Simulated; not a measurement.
# KMnF3 (cubic perovskite) (Pm-3m): how robust is the cRPA U?

Aim: hold the target of a cRPA run on KMnF3 (cubic perovskite) (Pm-3m) and move one thing at a time.

Method: constrained RPA on LDA, plane waves, PAW.

Most raw output is cut from this account.

The structure was built from a prototype and need not be the compound's stable phase.

## (1) Set-up

The structure is cubic, space group Pm-3m (No. 221). Conventional cell: a = 3.869 Å, b = 3.869 Å, c = 3.869 Å, α = 90.00°, β = 90.00°, γ = 90.00°. Nearest to K lie 12 F at 2.74 Å. Nearest to Mn lie 6 F at 1.93 Å. F has 2 Mn at 1.93 Å and 4 K at 2.74 Å nearest. Farther neighbours and most contacts between anions are not listed.

The structure was relaxed with LDA. The structure type comes from a generator and need not be one that this composition takes. The structure was generated from a model, not taken from a measurement. The runs that relaxed it are not among those shown. The program's search for lower electronic states was switched off, so nothing shows that the state found is the lowest. The default PAW set here is soft_2. Its files were made with PBE.

## (2) Base: Mn d, bands v3 to c2, 4×4×4 mesh, medium accuracy

Constrained RPA screens the interaction with every transition except those inside the target bands, which a later many-body model would treat itself.

input.yaml

```yaml
crystal:
  lattice:
    - [0.0, -3.86870287, 0.0]
    - [0.0, 0.0, 3.86870287]
    - [-3.86870287, 0.0, 0.0]
  atoms:
    - { symbol: K, position: [0.0, 0.0, 0.0] }
    - { symbol: Mn, position: [0.5, 0.5, 0.5] }
    - { symbol: F, position: [0.5, 0.5, 0.0] }
    - { symbol: F, position: [0.5, 0.0, 0.5] }
    - { symbol: F, position: [0.0, 0.5, 0.5] }
kpoints:
  mp_grid: { grid: [8, 8, 8] }
hamiltonian:
  xc: lda
scf:
  occupations: { method: gaussian, width: 0.08 }
  n_extra_bands: 19
  max_iter: 150
  lower_state_search: "off"
output:
  crpa:
    kmesh: [4, 4, 4]
    target_bands: [v3, c2]
    projections: [{ species: Mn, l: d, shell: 3 }]
  local_orbitals:
    kmesh: [8, 8, 8]
    orbitals: [{ species: Mn, l: d, shell: 3 }]
    window: { bands: [v3, c2] }
    seedname: lo
```

Run with:

```sh
> dft run input.yaml --threads 4 --pin off --max-ram 9216MiB --backend cpu --events-out ev --progress --plain --runs-dir out
```

It took 51 s on 4 threads of Arm Neoverse V2, shared host; peak memory 0.55 GiB; 3.2 min of CPU time.

This step gave:

```
U                                                 : 7.006 eV
U prime (inter-orbital)                           : 5.880 eV
J                                                 : 0.5703 eV
bare V                                            : 20.51 eV
bare J                                            : 0.6937 eV
stated bound on U                                 : 0.01683 eV
U over bare V                                     : 0.3415
electrons in the window                           : 5.000
head of the constrained inverse dielectric matrix : 0.3816
least eigenvalue of the projection's overlap      : 0.7343
target functions                                  : 5
bands in the sums                                 : 50
r.m.s. miss of the model bands                    : 3.48e-5 eV
width of the target bands                         : 3.465 eV
weight of the projected orbitals in the window    : 0.8820
```

On the Mn d shell, screening brings the on-site interaction from 20.5 eV down to U = 7.01 eV.

## (3) Changed: 6×6×6 mesh

input.yaml, as its differences from that of step 2:

```diff
@@ -22,9 +22,4 @@
   crpa:
-    kmesh: [4, 4, 4]
+    kmesh: [6, 6, 6]
     target_bands: [v3, c2]
     projections: [{ species: Mn, l: d, shell: 3 }]
-  local_orbitals:
-    kmesh: [8, 8, 8]
-    orbitals: [{ species: Mn, l: d, shell: 3 }]
-    window: { bands: [v3, c2] }
-    seedname: lo
```

The job ended after 5.2 min (4 threads; peak memory 0.76 GiB; 20 min of CPU time).

This step gave:

```
U                                                 : 7.005 eV
U prime (inter-orbital)                           : 5.879 eV
J                                                 : 0.5702 eV
bare V                                            : 20.50 eV
bare J                                            : 0.6935 eV
stated bound on U                                 : 0.01620 eV
U over bare V                                     : 0.3417
electrons in the window                           : 5.000
head of the constrained inverse dielectric matrix : 0.3831
least eigenvalue of the projection's overlap      : 0.7343
target functions                                  : 5
bands in the sums                                 : 50
width of the target bands                         : 3.465 eV
weight of the projected orbitals in the window    : 0.8820
```

On the Mn d shell, screening brings the on-site interaction from 20.5 eV down to U = 7.00 eV.

## (4) Changed: 2×2×2 mesh

input.yaml, as its differences from that of step 3:

```diff
@@ -22,3 +22,3 @@
   crpa:
-    kmesh: [6, 6, 6]
+    kmesh: [2, 2, 2]
     target_bands: [v3, c2]
```

It took 6.8 s on 4 threads; peak memory 0.46 GiB; 23 s of CPU time.

This step gave:

| Property | Result |
| --- | --- |
| U | 7.394 eV |
| U prime (inter-orbital) | 6.250 eV |
| J | 0.5766 eV |
| bare V | 20.78 eV |
| bare J | 0.7006 eV |
| stated bound on U | 0.01187 eV |
| U over bare V | 0.3559 |
| electrons in the window | 5.000 |
| head of the constrained inverse dielectric matrix | 0.3626 |
| least eigenvalue of the projection's overlap | 0.7343 |
| target functions | 5 |
| bands in the sums | 50 |
| width of the target bands | 3.465 eV |
| weight of the projected orbitals in the window | 0.8820 |

On the Mn d shell, screening brings the on-site interaction from 20.8 eV down to U = 7.39 eV.

## (5) Changed: sums over states

input.yaml, as its differences from that of step 4:

```diff
@@ -22,4 +22,7 @@
   crpa:
-    kmesh: [2, 2, 2]
+    kmesh: [4, 4, 4]
     target_bands: [v3, c2]
     projections: [{ species: Mn, l: d, shell: 3 }]
+    accuracy: sum_over_states
+    n_empty_bands: 92
+    ecut_chi: 136
```

Wall time 7.5 s (4 threads); peak memory 0.58 GiB; 27 s of CPU time.

This variant gives U = 7.08 eV against 7.01 eV. It is a finite sum over empty states with no bound on its error and stays out of the table below.

## (6) Changed: smooth pair densities

input.yaml, as its differences from that of step 5:

```diff
@@ -25,4 +25,2 @@
     projections: [{ species: Mn, l: d, shell: 3 }]
-    accuracy: sum_over_states
-    n_empty_bands: 92
-    ecut_chi: 136
+    pair_densities: pseudo
```

Elapsed: 70 s, on 4 threads; peak memory 0.49 GiB.

This step gave:

```yaml
u: 7.054 eV
u_prime_inter_orbital: 5.880 eV
j: 0.5969 eV
bare_v: 20.51 eV
bare_j: 0.6937 eV
stated_bound_on_u: 0.002134 eV
u_over_bare_v: 0.3439
electrons_in_the_window: 5.000
head_of_the_constrained_inverse_dielectric_matrix: 0.3819
least_eigenvalue_of_the_projection_s_overlap: 0.7343
target_functions: 5
bands_in_the_sums: 50
width_of_the_target_bands: 3.465 eV
weight_of_the_projected_orbitals_in_the_window: 0.8820
```

On the Mn d shell, screening brings the on-site interaction from 20.5 eV down to U = 7.05 eV.

## (7) Changed: more bands than orbitals

input.yaml, as its differences from that of step 6:

```diff
@@ -23,4 +23,3 @@
     kmesh: [4, 4, 4]
-    target_bands: [v3, c2]
+    target_bands: [v3, c3]
     projections: [{ species: Mn, l: d, shell: 3 }]
-    pair_densities: pseudo
```

It took 0.09 s on 4 threads; peak memory 0.083 GiB.

The program refused the input before any cycle.

The program's message: “Error: invalid value for `output.crpa.projections`: 5 orbital(s) selected but the target window spans 6 band(s); name one orbital per band of it”

The fault put into this input: more bands than orbitals.

## (8) Changed: potentials

This step: constrained RPA on LDA, plane waves, norm-conserving pseudopotentials.

input.yaml, as its differences from that of step 7:

```diff
@@ -15,2 +15,3 @@
   xc: lda
+  pseudopotentials: { kind: nc }
 scf:
@@ -23,3 +24,3 @@
     kmesh: [4, 4, 4]
-    target_bands: [v3, c3]
+    target_bands: [v3, c2]
     projections: [{ species: Mn, l: d, shell: 3 }]
```

It took 3.3 min on 4 threads; peak memory 1.2 GiB.

This step gave:

```yaml
u: 7.073 eV
u_prime_inter_orbital: 5.949 eV
j: 0.5676 eV
bare_v: 20.54 eV
bare_j: 0.6931 eV
stated_bound_on_u: 0.01619 eV
u_over_bare_v: 0.3444
electrons_in_the_window: 5.000
head_of_the_constrained_inverse_dielectric_matrix: 0.3859
least_eigenvalue_of_the_projection_s_overlap: 0.7624
target_functions: 5
bands_in_the_sums: 50
width_of_the_target_bands: 3.358 eV
weight_of_the_projected_orbitals_in_the_window: 0.8925
```

On the Mn d shell, screening brings the on-site interaction from 20.5 eV down to U = 7.07 eV.

## (9) Changed: volume +3 %

This step: constrained RPA on LDA, plane waves, PAW.

The cell differs from the one that the last finished run ended in (a 3.869 → 3.907 Å, b 3.869 → 3.907 Å, c 3.869 → 3.907 Å).

input.yaml, as its differences from that of step 8:

```diff
@@ -2,5 +2,5 @@
   lattice:
-    - [0.0, -3.86870287, 0.0]
-    - [0.0, 0.0, 3.86870287]
-    - [-3.86870287, 0.0, 0.0]
+    - [0.0, -3.9070093501, 0.0]
+    - [0.0, 0.0, 3.9070093501]
+    - [-3.9070093501, 0.0, 0.0]
   atoms:
@@ -15,3 +15,2 @@
   xc: lda
-  pseudopotentials: { kind: nc }
 scf:
@@ -26 +25,6 @@
     projections: [{ species: Mn, l: d, shell: 3 }]
+  local_orbitals:
+    kmesh: [8, 8, 8]
+    orbitals: [{ species: Mn, l: d, shell: 3 }]
+    window: { bands: [v3, c2] }
+    seedname: lo
```

Wall time 45 s (4 threads); peak memory 0.57 GiB; 2.8 min of CPU time.

Numbers from this step:

```yaml
u: 7.031 eV
u_prime_inter_orbital: 5.904 eV
j: 0.5713 eV
bare_v: 20.53 eV
bare_j: 0.6949 eV
stated_bound_on_u: 0.01532 eV
u_over_bare_v: 0.3425
electrons_in_the_window: 5.000
head_of_the_constrained_inverse_dielectric_matrix: 0.3857
least_eigenvalue_of_the_projection_s_overlap: 0.7391
target_functions: 5
bands_in_the_sums: 50
r_m_s_miss_of_the_model_bands: 5.46e-5 eV
width_of_the_target_bands: 3.283 eV
weight_of_the_projected_orbitals_in_the_window: 0.8854
```

On the Mn d shell, screening brings the on-site interaction from 20.5 eV down to U = 7.03 eV.

## (10) Side by side

Times are wall times on 4 threads of Arm Neoverse V2, shared host, good to a factor of about two.

| run | bare V (eV) | U (eV) | J (eV) | bound on U (eV) | width (eV) | time |
| --- | --- | --- | --- | --- | --- | --- |
| target window | 20.51 | 7.006 | 0.570 | 0.0168 | 3.47 | 51 s |
| 6×6×6 mesh | 20.50 | 7.005 | 0.570 | 0.0162 | 3.47 | 5.2 min |
| 2×2×2 mesh | 20.78 | 7.394 | 0.577 | 0.0119 | 3.47 | 6.8 s |
| smooth pair densities | 20.51 | 7.054 | 0.597 | 0.0021 | 3.47 | 70 s |
| potentials | 20.54 | 7.073 | 0.568 | 0.0162 | 3.36 | 3.3 min |
| volume +3 % | 20.53 | 7.031 | 0.571 | 0.0153 | 3.28 | 45 s |

## (11) Results

```yaml
target_window: U 7.01 eV, J 0.57 eV
6x6x6_mesh: U 7.00 eV, J 0.57 eV
2x2x2_mesh: U 7.39 eV, J 0.58 eV
smooth_pair_densities: U 7.05 eV, J 0.60 eV
potentials: U 7.07 eV, J 0.57 eV
volume_plus_3: U 7.03 eV, J 0.57 eV
```

6×6×6 mesh moves U by −0.001 eV (within the solver's bounds, for the mean over orbitals) at 6.2 times the time. 2×2×2 mesh moves U by +0.39 eV at 0.13 times the time. Smooth pair densities moves U by +0.05 eV. Potentials moves U by +0.07 eV at 3.9 times the time. Volume +3 % moves U by +0.02 eV (within the solver's bounds, for the mean over orbitals). The printed bound covers the solver alone, not the mesh. The parent state is non-magnetic and the interaction static (zero frequency); U depends on the window and the orbitals, so it belongs to this model alone.

[Paths, hosts, dates, memory and timing lines, banners, echoed tables and standing remarks are left out of the program output.]

[Logs are printed without paths, hosts, clocks, repeated set-up lines and the standing remarks that a program may print on its own settings, such as how far it seeks lower states.]

[Runs of the session that timed out or met a known fault of the program may be left out.]

[Hosts, paths, dates, database ids (printed as entryN), source tags and the programs' standing remarks are cut or masked in the printed files.]
